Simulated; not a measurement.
# Work function of Cr(111): what the settings cost and change, part 2 of 2

Aim: the numerical settings behind the work function of Cr(111), with the cost of each.

Plane-wave DFT, PBE, built-in PAW.

So far, work function, upper face (eV): step 2 (slab, setting cutoff 200 eV) 4.23; step 3 (slab) 3.87; step 4 (run) 3.86; step 5 (run) 3.86; step 6 (other k-mesh, other cutoff) 4.01.

**7. Run**

File input.yaml:

```yaml
crystal:
  lattice:
    - [4.0729350596, 0.0, 0.0]
    - [2.0364675298, 3.5272652296, 0.0]
    - [0.0, 0.0, 26.3138438763]
  atoms:
    - { symbol: Cr, position: [0.6666666667, 0.6666666667, 0.3420252869] }
    - { symbol: Cr, position: [0.0, 0.0, 0.3736202295] }
    - { symbol: Cr, position: [0.3333333333, 0.3333333333, 0.4052151721] }
    - { symbol: Cr, position: [0.6666666667, 0.6666666667, 0.4368101147] }
    - { symbol: Cr, position: [0.0, 0.0, 0.4684050574] }
    - { symbol: Cr, position: [0.3333333333, 0.3333333333, 0.5] }
    - { symbol: Cr, position: [0.6666666667, 0.6666666667, 0.5315949426] }
    - { symbol: Cr, position: [0.0, 0.0, 0.5631898853] }
    - { symbol: Cr, position: [0.3333333333, 0.3333333333, 0.5947848279] }
    - { symbol: Cr, position: [0.6666666667, 0.6666666667, 0.6263797705] }
    - { symbol: Cr, position: [0.0, 0.0, 0.6579747131] }
kpoints:
  mp_grid: { grid: [4, 4, 1] }
hamiltonian:
  xc: pbe
scf:
  occupations: { method: fermi_dirac, width: 0.1 }
  convergence: { dr2_threshold: 1.0e-09 }
efield:
  axis: 3
  dipole_correction: true
  ramp_position: 0.97
  ramp_width: 0.06
output:
  write_potential: true
  write_density: true
  volumetric_format: npy
```

Launch:

```sh
$ dft run input.yaml --threads 4 --pin off --max-ram 6144MiB --backend cpu --events-out ev --progress --plain --runs-dir out
```

Numbers of over 12 decimals in the logs are rounded to 6 here.

Output:

```text
[...]
Crystal: 11 atoms, lattice volume = 378.033 Å³
Basis set: ecut = 420 eV, 7371 PW (Γ)
Bands: 93, of which v1, the nominal top of the filled ones, is band 77 counted from 1 (76 counted from 0)
Symmetry: 6 space group operations
k-points: 4 of 16 (time reversal used)
[...]
k-point 0: bands = [... 73 lower, 3.2198, 3.2198, 3.4340, 3.6532, 4.1821, 4.4336, 4.8808, 4.8808, ... 12 higher]
  k-point 1: bands = [... 73 lower, 3.5153, 3.6321, 3.7516, 3.9012, 4.2895, 4.3408, 4.3815, 4.6845, ... 12 higher]
  k-point 2: bands = [... 73 lower, 3.5116, 3.8304, 3.8637, 3.8826, 3.9225, 4.3014, 4.3957, 4.6559, ... 12 higher]
  k-point 3: bands = [... 73 lower, 3.4002, 3.5252, 4.0062, 4.1112, 4.1412, 4.1998, 4.4428, 4.4832, ... 12 higher]
[key lines of the parts left out:]
SCF converged after 14 iterations
Free energy (F): -37148.272035 eV
Fermi energy:    4.070853 eV
Dipole field:    D = 0.000001 V/Å  (p = 0.000001 e·Å, saw-weighted, corrected)
Work function:   Φ+ = 3.8381 eV   Φ− = 3.8382 eV
```

Elapsed: 15 s, on 4 threads of Arm Neoverse N1, shared host; peak memory 0.81 GiB; 43 s of CPU time.

The work function is 3.838 eV, -0.026 eV from the run “cutoff 420 eV”, at 0.17 times its CPU time.

**8. Run**

Changes to input.yaml since step 7:

```diff
@@ -18,3 +18,3 @@
 kpoints:
-  mp_grid: { grid: [4, 4, 1] }
+  mp_grid: { grid: [8, 8, 1] }
 hamiltonian:
```

Output:

```text
[...]
Crystal: 11 atoms, lattice volume = 378.033 Å³
Basis set: ecut = 420 eV, 7371 PW (Γ)
Bands: 93, of which v1, the nominal top of the filled ones, is band 77 counted from 1 (76 counted from 0)
Symmetry: 6 space group operations
k-points: 10 of 64 (time reversal used)
[...]
k-point 0: bands = [... 73 lower, 3.2068, 3.2068, 3.4292, 3.6516, 4.1820, 4.4283, 4.8759, 4.8759, ... 12 higher]
  k-point 1: bands = [... 73 lower, 3.2655, 3.3302, 3.4647, 3.7092, 4.2219, 4.4158, 4.7720, 4.8392, ... 12 higher]
  k-point 2: bands = [... 73 lower, 3.5040, 3.6221, 3.7438, 3.8945, 4.2802, 4.3369, 4.3689, 4.6775, ... 12 higher]
  k-point 9: bands = [... 73 lower, 3.5593, 3.5885, 3.7219, 3.8757, 4.1645, 4.2406, 4.4068, 4.5672, ... 12 higher]
[key lines of the parts left out:]
SCF converged after 14 iterations
Free energy (F): -37148.241134 eV
Fermi energy:    4.046408 eV
Dipole field:    D = 0.000000 V/Å  (p = 0.000000 e·Å, saw-weighted, corrected)
Work function:   Φ+ = 3.8638 eV   Φ− = 3.8638 eV
```

Wall time 33 s (4 threads); peak memory 1.1 GiB.

The work function is 3.864 eV, -0.000 eV from the run “cutoff 420 eV”, at 0.50 times its CPU time.

**9. Slab**

Changes to input.yaml since step 8:

```diff
@@ -18,3 +18,3 @@
 kpoints:
-  mp_grid: { grid: [8, 8, 1] }
+  mp_grid: { grid: [18, 18, 1] }
 hamiltonian:
```

Output:

```text
[...]
Crystal: 11 atoms, lattice volume = 378.033 Å³
Basis set: ecut = 420 eV, 7371 PW (Γ)
Bands: 93, of which v1, the nominal top of the filled ones, is band 77 counted from 1 (76 counted from 0)
Symmetry: 6 space group operations
k-points: 37 of 324 (time reversal used)
[...]
k-point 0: bands = [... 73 lower, 3.2080, 3.2080, 3.4299, 3.6522, 4.1824, 4.4286, 4.8764, 4.8764, ... 12 higher]
  k-point 1: bands = [... 73 lower, 3.2186, 3.2372, 3.4308, 3.6629, 4.1901, 4.4272, 4.8618, 4.8689, ... 12 higher]
  k-point 2: bands = [... 73 lower, 3.2535, 3.3099, 3.4510, 3.6970, 4.2138, 4.4200, 4.8005, 4.8469, ... 12 higher]
  k-point 36: bands = [... 73 lower, 3.5652, 3.5652, 3.6590, 3.6590, 4.3536, 4.3536, 4.4976, 4.5270, ... 12 higher]
[key lines of the parts left out:]
SCF converged after 14 iterations
Free energy (F): -37148.240596 eV
Fermi energy:    4.045314 eV
Dipole field:    D = 0.000000 V/Å  (p = 0.000000 e·Å, saw-weighted, corrected)
Work function:   Φ+ = 3.8643 eV   Φ− = 3.8643 eV
```

The job ended after 2.2 min (4 threads; peak memory 1.9 GiB; 8.5 min of CPU time).

The work function is 3.864 eV, -0.000 eV from the run “cutoff 420 eV”, at 2.0 times its CPU time.

**10. Slab**

Changes to input.yaml since step 9:

```diff
@@ -18,3 +18,3 @@
 kpoints:
-  mp_grid: { grid: [18, 18, 1] }
+  mp_grid: { grid: [12, 12, 1] }
 hamiltonian:
@@ -22,3 +22,3 @@
 scf:
-  occupations: { method: fermi_dirac, width: 0.1 }
+  occupations: { method: gaussian, width: 0.05 }
   convergence: { dr2_threshold: 1.0e-09 }
```

Output:

```text
[...]
Crystal: 11 atoms, lattice volume = 378.033 Å³
Basis set: ecut = 420 eV, 7371 PW (Γ)
Bands: 93, of which v1, the nominal top of the filled ones, is band 77 counted from 1 (76 counted from 0)
Symmetry: 6 space group operations
k-points: 19 of 144 (time reversal used)
[...]
k-point 0: bands = [... 73 lower, 3.2041, 3.2041, 3.4228, 3.6588, 4.1812, 4.4210, 4.8729, 4.8729, ... 12 higher]
  k-point 1: bands = [... 73 lower, 3.2299, 3.2659, 3.4292, 3.6825, 4.1983, 4.4169, 4.8344, 4.8556, ... 12 higher]
  k-point 2: bands = [... 73 lower, 3.3176, 3.4021, 3.5375, 3.7638, 4.2513, 4.3859, 4.6506, 4.8110, ... 12 higher]
  k-point 18: bands = [... 73 lower, 3.5664, 3.5664, 3.6584, 3.6584, 4.3475, 4.3475, 4.4965, 4.5172, ... 12 higher]
[key lines of the parts left out:]
SCF converged after 15 iterations
Free energy (F): -37148.049560 eV
Fermi energy:    4.027912 eV
Dipole field:    D = 0.000000 V/Å  (p = 0.000001 e·Å, saw-weighted, corrected)
Work function:   Φ+ = 3.8774 eV   Φ− = 3.8774 eV
```

Elapsed: 63 s, on 4 threads; peak memory 1.4 GiB; 4.1 min of CPU time.

The work function is 3.877 eV, +0.013 eV from the run “cutoff 420 eV”, at 0.98 times its CPU time.

**11. Slab**

Changes to input.yaml since step 10:

```diff
@@ -22,3 +22,3 @@
 scf:
-  occupations: { method: gaussian, width: 0.05 }
+  occupations: { method: methfessel_paxton, width: 0.2 }
   convergence: { dr2_threshold: 1.0e-09 }
```

Output:

```text
[...]
Crystal: 11 atoms, lattice volume = 378.033 Å³
Basis set: ecut = 420 eV, 7371 PW (Γ)
Bands: 93, of which v1, the nominal top of the filled ones, is band 77 counted from 1 (76 counted from 0)
Symmetry: 6 space group operations
k-points: 19 of 144 (time reversal used)
[...]
k-point 0: bands = [... 73 lower, 3.2117, 3.2117, 3.4284, 3.6626, 4.1840, 4.4274, 4.8798, 4.8798, ... 12 higher]
  k-point 1: bands = [... 73 lower, 3.2377, 3.2733, 3.4351, 3.6866, 4.2013, 4.4234, 4.8412, 4.8623, ... 12 higher]
  k-point 2: bands = [... 73 lower, 3.3259, 3.4093, 3.5441, 3.7684, 4.2550, 4.3924, 4.6571, 4.8173, ... 12 higher]
  k-point 18: bands = [... 73 lower, 3.5734, 3.5734, 3.6653, 3.6653, 4.3547, 4.3547, 4.5027, 4.5231, ... 12 higher]
[key lines of the parts left out:]
SCF converged after 15 iterations
Free energy (F): -37148.033982 eV
Fermi energy:    4.046711 eV
Dipole field:    D = -0.000000 V/Å  (p = -0.000001 e·Å, saw-weighted, corrected)
Work function:   Φ+ = 3.8550 eV   Φ− = 3.8550 eV
```

The job ended after 69 s (4 threads; peak memory 1.4 GiB).

The work function is 3.855 eV, -0.009 eV from the run “cutoff 420 eV”, at 1.0 times its CPU time.

**12. Run**

Changes to input.yaml since step 11:

```diff
@@ -22,3 +22,3 @@
 scf:
-  occupations: { method: methfessel_paxton, width: 0.2 }
+  occupations: { method: fermi_dirac, width: 0.3 }
   convergence: { dr2_threshold: 1.0e-09 }
```

Output:

```text
band count auto-derived: 105 (N_el = 154.0; filled up to band 77; 93 by the electrons, moments and atoms)
[...]
Crystal: 11 atoms, lattice volume = 378.033 Å³
Basis set: ecut = 420 eV, 7371 PW (Γ)
Bands: 105, of which v1, the nominal top of the filled ones, is band 77 counted from 1 (76 counted from 0)
Symmetry: 6 space group operations
[...]
k-point 0: bands = [... 73 lower, 3.2041, 3.2041, 3.4493, 3.6387, 4.1959, 4.4451, 4.8712, 4.8712, ... 24 higher]
  k-point 1: bands = [... 73 lower, 3.2207, 3.2677, 3.4516, 3.6652, 4.2133, 4.4420, 4.8413, 4.8571, ... 24 higher]
  k-point 2: bands = [... 73 lower, 3.2906, 3.3967, 3.5388, 3.7559, 4.2690, 4.4128, 4.6856, 4.8190, ... 24 higher]
  k-point 18: bands = [... 73 lower, 3.5284, 3.5284, 3.6411, 3.6411, 4.3563, 4.3563, 4.4853, 4.5538, ... 24 higher]
[key lines of the parts left out:]
SCF converged after 12 iterations
Free energy (F): -37150.135840 eV
Fermi energy:    4.007676 eV
Dipole field:    D = -0.000000 V/Å  (p = -0.000000 e·Å, saw-weighted, corrected)
Work function:   Φ+ = 3.9315 eV   Φ− = 3.9314 eV
```

Elapsed: 66 s, on 4 threads; peak memory 1.5 GiB.

The work function is 3.931 eV, +0.067 eV from the run “cutoff 420 eV”, at 1.0 times its CPU time.

**13. Slab**

Changes to input.yaml since step 12:

```diff
@@ -22,3 +22,3 @@
 scf:
-  occupations: { method: fermi_dirac, width: 0.3 }
+  occupations: { method: cold, width: 0.1 }
   convergence: { dr2_threshold: 1.0e-09 }
```

Output:

```text
[...]
Crystal: 11 atoms, lattice volume = 378.033 Å³
Basis set: ecut = 420 eV, 7371 PW (Γ)
Bands: 93, of which v1, the nominal top of the filled ones, is band 77 counted from 1 (76 counted from 0)
Symmetry: 6 space group operations
k-points: 19 of 144 (time reversal used)
[...]
k-point 0: bands = [... 73 lower, 3.2018, 3.2018, 3.4208, 3.6572, 4.1792, 4.4184, 4.8704, 4.8704, ... 12 higher]
  k-point 1: bands = [... 73 lower, 3.2274, 3.2636, 3.4271, 3.6810, 4.1962, 4.4142, 4.8320, 4.8533, ... 12 higher]
  k-point 2: bands = [... 73 lower, 3.3149, 3.3999, 3.5353, 3.7621, 4.2492, 4.3832, 4.6486, 4.8090, ... 12 higher]
  k-point 18: bands = [... 73 lower, 3.5635, 3.5635, 3.6557, 3.6557, 4.3451, 4.3451, 4.4941, 4.5150, ... 12 higher]
[key lines of the parts left out:]
SCF converged after 15 iterations
Free energy (F): -37148.037394 eV
Fermi energy:    4.023592 eV
Dipole field:    D = -0.000002 V/Å  (p = -0.000003 e·Å, saw-weighted, corrected)
Work function:   Φ+ = 3.8838 eV   Φ− = 3.8837 eV
```

It took 64 s on 4 threads; peak memory 1.4 GiB; 4 min of CPU time.

The work function is 3.884 eV, +0.020 eV from the run “cutoff 420 eV”, at 0.96 times its CPU time.

**14. Side by side**

Times are for 4 threads of Arm Neoverse N1, shared host. Results by setting:

```tsv
no.	setting	work function, upper face (eV)	time	memory (GiB)
1	cutoff 200 eV	4.227	34 s	0.65
2	cutoff 300 eV	3.873	41 s	0.93
3	cutoff 420 eV	3.864	65 s	1.4
4	cutoff 600 eV	3.864	2 min	2.1
5	mesh 2x2	4.006	4.8 s	0.65
6	mesh 4x4	3.838	15 s	0.81
7	mesh 8x8	3.864	33 s	1.1
8	mesh 18x18	3.864	2.2 min	1.9
9	Gaussian smearing 0.05 eV	3.877	63 s	1.4
10	methfessel_paxton smearing 0.2 eV	3.855	69 s	1.4
11	fermi_dirac smearing 0.3 eV	3.931	66 s	1.5
12	cold smearing 0.1 eV	3.884	64 s	1.4
```

**15. The same run with other settings**

An input spoilt on purpose, to show how the run answers: it repeats the earlier run “cutoff 200 eV” with efield.amplitude to 0 and efield.dipole_correction from true to false, and scf.max_iter set to 75; its output block differs too.

Changes to input.yaml since step 13:

```diff
@@ -22,9 +22,13 @@
 scf:
-  occupations: { method: cold, width: 0.1 }
+  occupations: { method: fermi_dirac, width: 0.1 }
   convergence: { dr2_threshold: 1.0e-09 }
+  max_iter: 75
 efield:
   axis: 3
-  dipole_correction: true
+  dipole_correction: false
   ramp_position: 0.97
   ramp_width: 0.06
+  amplitude: 0
+basis:
+  ecutwfc: "200 eV"
 output:
```

Output:

```text
Error: invalid value for `efield.amplitude`: is zero with dipole_correction: false — the section would apply nothing; set a non-zero amplitude, enable dipole_correction, or remove the block
```

Wall time 0.02 s (4 threads); peak memory 0.07 GiB.

The program refused the input before any cycle.

The program's message: “Error: invalid value for `efield.amplitude`: is zero with dipole_correction: false — the section would apply nothing; set a non-zero amplitude, enable dipole_correction, or remove the block”

The fault put into the input: a field block that applies nothing.

**16. Summary of results**

| Item | Value |
| --- | --- |
| work function, cutoff 200 eV | 4.227 eV |
| work function, cutoff 420 eV | 3.864 eV |
| work function, cutoff 600 eV | 3.864 eV |
| work function, mesh 4x4 | 3.838 eV |

**Reading.** The run at the highest cutoff gives 3.86 eV, and the settings tried spread the value from 3.84 to 4.23 eV. Against 600 eV, a cutoff of 200 eV is off by +0.363 eV. Against 600 eV, a cutoff of 420 eV is off by +0.000 eV. Against the finest mesh, 18 points along a, the coarser ones are off by +0.14 (2), -0.03 (4) and -0.00 (8) eV. The smearing schemes and widths spread it over 0.08 eV. The program marks the value as in doubt in “cutoff 200 eV”. The ladder's slabs use the tabulated experimental lattice constant (two decimals; a low-temperature value for the alkali metals). This open face is not relaxed here, and relaxation moves such faces by up to a few tenths of an eV. The main runs have no spin polarisation; a magnetic state could lie lower and would change these results. In 1 run of the series (cutoff 200 eV) the program warns that electrons reach the sawtooth's ramp, which makes dipole and work function less sure.

[Logs are printed without paths, hosts, clocks, repeated set-up lines and the standing remarks that a program may print on its own settings, such as how far it seeks lower states.]

[Hosts, paths, dates, database ids (printed as entryN), source tags and the programs' standing remarks are cut or masked in the printed files.]

[Maps of the electrostatic potential energy from the program leave out the sawtooth potential of an applied field or a dipole correction, so their vacuum need not be flat; planar profiles and work functions include it.]
